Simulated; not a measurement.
AgRh in the L11 ordering, space group R-3m: Eliashberg function α²F against phonon energy.

Computed with an electronic-structure code: DFT LDA, scalar-relativistic, plane waves, PAW. Run with cutoff 420 eV, 9×9×9 k-mesh, Methfessel-Paxton occupations, smearing width 0.2 eV, 18×18×18 scattering mesh, 3×3×3 q-mesh. The program's warnings: eigensolver not converged. The resistivity is not converged: the component that moves most changes by 11 % between the two finest meshes at 300 K. The structure is a hand-built model.

The structure was built from a prototype and need not be the compound's stable phase.

The Eliashberg function α²F has structure finer than the step of the table below, so its rows give means over 1 meV, whole bins alone (the curve runs from 0.119 to 30.4 meV). Peaks (meV: height): α²F 12.8: 0.205, 17.5: 0.545, 23.5: 0.137; α²F tr 12.8: 0.347, 17.5: 0.763, 21.1: 0.294, 23.5: 0.243.

The Eliashberg function α²F by phonon energy; means over each step:

```csv
phonon energy (meV),α²F,α²F tr
1,9.4e-6,0
2,2.0e-4,3.5e-5
3,6.9e-4,2.5e-4
4,0.00153,7.9e-4
5,0.00298,0.00209
6,0.00538,0.00479
7,0.00877,0.00897
8,0.0140,0.0152
9,0.0340,0.0433
10,0.0977,0.139
11,0.130,0.193
12,0.165,0.262
13,0.189,0.300
14,0.160,0.216
15,0.135,0.177
16,0.144,0.204
17,0.335,0.505
18,0.412,0.637
19,0.185,0.283
20,0.133,0.188
21,0.154,0.254
22,0.0739,0.135
23,0.0813,0.141
24,0.122,0.221
25,0.0608,0.111
26,0.0352,0.0543
27,0.0334,0.0517
28,0.0291,0.0437
29,0.0192,0.0277
```

What does this show?

λ = 2∫α²F(ω)/ω dω weights soft modes most: the lower half of the spectrum holds 30 % of the area but 41 % of λ. Twice the integral of α²F/ω over this curve gives λ = 0.35, half of it from below 16.6 meV. Distinct peaks of the Eliashberg function α²F (α²F) stand at 12.8, 17.5 and 23.5 meV; the one at 17.5 meV is strongest.

Cost of the run (DFPT phonons and electron-phonon coupling, LDA, AgRh, 2 atoms, k-mesh 9×9×9, cutoff 420 eV, q-mesh 3×3×3, dense mesh 18×18×18): 16 min of wall time on 4 threads of Arm Neoverse V2, shared host.

[Logs are printed without paths, hosts, clocks, repeated set-up lines and the standing remarks that a program may print on its own settings, such as how far it seeks lower states.]

[Hosts, paths, dates, database ids (printed as entryN), source tags and the programs' standing remarks are cut or masked in the printed files.]
